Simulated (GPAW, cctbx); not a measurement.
# AlN with O on a N site: deformation density and structure factors from DFT

Question: by how much does bonding change the X-ray structure factors of AlN with O on a N site, and what does a routine refinement make of it?

The cell is our own: AlN with O on a N site, neutral, in a cell of 16 atoms, repeated periodically, so this is a dense ordered array of defects; cell and atoms are relaxed. All numbers below are calculated.

## 1. Relax the structure

The density hangs on the geometry, so cell and atoms are relaxed first, with the symmetry held. The cutoff is set higher than for the density because stress converges slowly with plane waves.

Settings: GPAW 26.7.0, PBE, 900 eV, 3×3×3 k-points, Fermi–Dirac width 0.1 eV, spin-polarised, BFGS to 0.04 eV/Å.

```console
$ OMP_NUM_THREADS=1 mpirun -n 8 gpaw python run.py > gpaw.log
```

```text
BFGS:    0     -115.854895        1.434658
BFGS:    1     -115.956007        0.928527
BFGS:    2     -116.041881        0.167124
BFGS:    3     -116.049502        0.133758
...
BFGS:    8     -116.061658        0.115238
BFGS:    9     -116.064009        0.077937
BFGS:   10     -116.064617        0.023729
cell  6.2499 6.2499 6.2499  60.00 60.00 60.00
volume 172.629 A^3, largest force 0.014 eV/A, largest stress 0.05 GPa
```

After 10 steps the volume has changed by +1.3 % and the energy by -0.210 eV; the largest stress left is 0.05 GPa. It took 3.6 min on 8 cores of Arm Neoverse V2 (shared host), peak memory 4.3 GiB.

Shortest distances after relaxation: Al–N 1.898 Å, Al–O 1.986 Å, Al–Al 3.006 Å, N–N 3.109 Å.

Relaxed structure: F-43m (no. 216), a = 8.8388 Å, b = 8.8388 Å, c = 8.8388 Å, α = 90.00°, β = 90.00°, γ = 90.00°.

```
atom  mult.       x       y       z
 Al1     16  0.3703  0.1298  0.6298
 Al2     16  0.3750  0.8750  0.8750
  O1      4       0       0       0
  N1     24     1/4     3/4  0.9987
  N2      4     1/2       0       0
```

## 2. Density and charge transfer

X-rays see the whole electron density, so the PAW density is rebuilt with its core regions. Subtracting spherical free atoms from the same code cancels the cores and leaves the deformation density Δρ, the part due to bonding.

Settings: PBE, 550 eV, 4×4×4 k-points, Fermi–Dirac width 0.1 eV, spin-polarised; supercell of 16 atoms.

```console
$ OMP_NUM_THREADS=1 mpirun -n 8 gpaw python run.py > gpaw.log
```

```text
|iter:   1|       0s | -127.946344 | -0.25 |       |  +0.7833|
|iter:   2|       1s | -124.180312 | -1.63 | -0.56 |  +0.7459|
|iter:   3|       2s | -113.397578 | -0.28 | -0.61 |  +0.3622|
...
|iter:   9|      11s | -113.532263c| -6.84 | -3.66 |  +0.0140|
|iter:  10|      12s | -113.532260c| -7.38 | -4.01c|  +0.0124|
|iter:  11|      14s | -113.532260c| -7.83c| -4.15c|  +0.0089|
```

```text
grid (70, 70, 70)  electrons 161.000  moved by bonding 4.910 e
deformation density beyond 0.5 A of the nuclei: max 0.287, min -0.109 e/A^3
```

Deformation density in a plane through the shortest contact of the O atom at the origin, in 0.01 e/Å³ (clipped at ±99); x from -1.6 to 3.6 Å, y from 2.4 down to -2.4 Å:

```text
  4  -6  -8  -7  -8  -7  -5  -4  -4  -4  -2  -1  -1  -2  -3  -4
 15  -1   .   .  -4 -10  -7  -4  -4  -4  -4  -4  -4  -4  -4  -4
 15  -1   .   .  -5 -10  -7  -5  -4  -4  -4  -4  -4  -5  -5  -4
  3  -6  -8  -5  -3  -3  -4  -4  -5  -6  -6  -5  -5  -5  -5  -4
 -3  -5  -3   7  15  11   5  -1  -6 -10 -10  -8  -7  -5  -4  -4
 -4  -3   2  12  19   .  15   8  -4  -8   .  -5  -9  -8  -5  -3
 -4  -3   2   7   .   .  21  16   0  -2   .   .  -7  -9  -5  -3
 -4  -3   2  10  11   .  13   8  -4  -8   .  -3  -5  -5  -4  -4
 -4  -4  -2   4   6   3   2  -2  -5  -6   1  10  11   6   1  -3
 -4  -4  -4  -3  -2  -3  -3  -4  -4   0  12  22  22  14  11   1
 -4  -4  -4  -4  -4  -4  -4  -4  -3   2   7   .   .   .  21  10
 -4  -4  -4  -4  -4  -4  -4  -4  -3   1   6   .   .   .  21  10
 -3  -5  -6  -6  -5  -4  -4  -4  -3   0   9  13   9   6   9   1
```

Atoms in or within 0.15 Å of the plane: Al (-0.7, 1.9), Al (2.0, 0.0), O (0.0, 0.0), N (2.5, -1.8) Å. Dots mark points within about 0.45 Å of a nucleus; large values next to them are atomic features.

Along the shortest contact from the O atom at the map's origin, O–Al at 1.99 Å, Δρ is +0.08 e/Å³ at the midpoint and highest, +0.25, 0.59 Å from O (points within 0.5 Å of a nucleus left out): a modest build-up. At the midpoints of other shortest contacts it is +0.17 (Al–N, 1.90 Å), +0.03 (Al–Al, 3.01 Å), -0.06 (N–N, 3.11 Å) and -0.06 (O–N, 3.12 Å) e/Å³. Point values carry grid noise of about 0.01 e/Å³. The moments given at the start die out. The run needed 11 iterations, 26 s.

Voronoi charges that stand out: O9 -0.216, Al1 +0.434, Al2 +0.434, Al3 +0.434, Al4 +0.418, Al5 +0.434 e; medians by element: Al +0.426, O -0.216, N -0.457 e.

## 3. From the density to structure factors

The Fourier components of Δρ, added to those of the free atoms, give the static X-ray structure factors; the Mott–Bethe relation turns them into the Fourier components V of the potential that fast electrons feel.

```text
static structure factors of the conventional cell: F in electrons, V (Mott-Bethe) in volts
   h  k  l      d  |F| table  |F| free   |F| DFT   change   |V| free  |V| DFT  change %
   1  1  1  5.1031     4.850     4.868     5.209    0.340     0.227    0.131    -42.5
   0  2  0  4.4194     6.037     6.064     6.941    0.877     0.291    0.178    -39.0
   0  2  2  3.1250     4.916     4.876     4.308   -0.568     0.008    0.029        -
   1  3  1  2.6650     3.995     3.943     3.710   -0.233     0.055    0.040    -26.4
   2  2  2  2.5515   331.364   331.289   337.502    6.212     6.158    5.873     -4.6
   0  4  0  2.2097   142.716   143.101   133.630   -9.471     1.408    1.715     21.8
   1  3  3  2.0278    12.537    12.459    12.558    0.099     0.130    0.127     -2.2
   0  4  2  1.9764    11.851    11.763    11.798    0.035     0.116    0.115     -0.8
   2  4  2  1.8042    15.654    15.614    15.842    0.228     0.198    0.194     -2.2
   3  3  3  1.7010    16.244    16.241    16.358    0.117     0.234    0.232     -0.7
   1  5  1  1.7010    16.936    16.864    17.071    0.207     0.194    0.190     -1.8
   0  4  4  1.5625   342.768   342.158   343.215    1.057     4.843    4.826     -0.4
   1  5  3  1.4940     2.760     2.762     2.678   -0.084     0.044    0.046      5.6
   2  4  4  1.4731     4.202     4.202     3.942   -0.260     0.064    0.067      5.8
```

The largest X-ray change is -9.47 e on 040, 6.6 % of |F|. For electrons V goes as (Z − F)/g², so a change of F counts against Z − F, which is small at low angle and wherever the atoms' terms cancel: |V| of 111 moves by -42.5 % (0.23 to 0.13 V) against +7.0 % in |F|. The last three rows change by 1.06 e or less, against 9.47 e at the top: the effect is concentrated at low angle. The tabulated Hartree–Fock atoms differ from the free DFT atoms by up to 0.61 e, so the choice of reference atom matters too.

The weak rows with an odd index exist only through the defect array; among them the largest relative change is on 111, which goes from 4.87 to 5.21 e (+7.0 %).

## 4. What a spherical-atom refinement makes of it

Routine crystallography fits spherical atoms. To see the bias, intensities are simulated from tabulated atoms plus the DFT change ΔF, so that bonding alone can misfit (7822 reflections of the full sphere, merged to the counts below, to 0.45 Å, 1.5 % proportional noise plus counting noise, assumed isotropic U as listed, Δρ smeared by the mean U) and refined with cctbx over different ranges.

```csv
range,data,R1,GooF,U Al1 (true 0.0088),U Al2 (true 0.0088),U O1 (true 0.01),U N1 (true 0.0103),largest shift (Å),"Δρ max, min (e/Å³)"
all data,440,0.0107,1.32,0.0088,0.0088,0.0099,0.0104,0.0002,"0.15, -0.18"
"low resolution, d > 0.84",89,0.0109,2.26,0.0085,0.0085,0.0099,0.0104,0.0002,"0.11, -0.15"
"high order, d < 0.75",326,0.0109,0.99,0.0088,0.0088,0.0099,0.0104,0.0002,"0.11, -0.08"
"occupancies free, d > 0.7",136,0.0100,1.68,0.0087,0.0087,0.0112,0.0119,0.0001,"0.09, -0.09"
```

With all data GooF is 1.32, so the misfit of spherical atoms stands above the noise; the top residual peak lies 1.20 Å from Al and 1.92 Å from N. No U is off by more than 3 s.u. at low resolution. With Al1 held at 1 and the scale free, the other occupancies refine to Al2 0.999(0.004), O1 1.032(0.008), N1 1.038(0.007) and N2 1.028(0.011), on sites that are all full: they absorb part of the misfit, and only ratios to the fixed site mean anything.

## 5. Answer

Bonding moves 4.91 e in the primitive cell of AlN with O on a N site and changes the structure factors of the conventional cell in the table above by at most 9.47 e (040, 6.6 %). The bond at the defect, O–Al, has Δρ = +0.08 e/Å³ at its midpoint. With all data GooF is 1.32, so the misfit of spherical atoms stands above the noise. Limits: static density, frozen cores, no spin–orbit coupling; a small neutral cell, so defects interact.

[Outputs are excerpts: Python notices, other lines and further rows are left out; steps that failed or that the build refused (PBEsol, TPSS) are not shown.]

[Logs are printed without paths, hosts, clocks, repeated set-up lines and the standing remarks that a program may print on its own settings, such as how far it seeks lower states.]
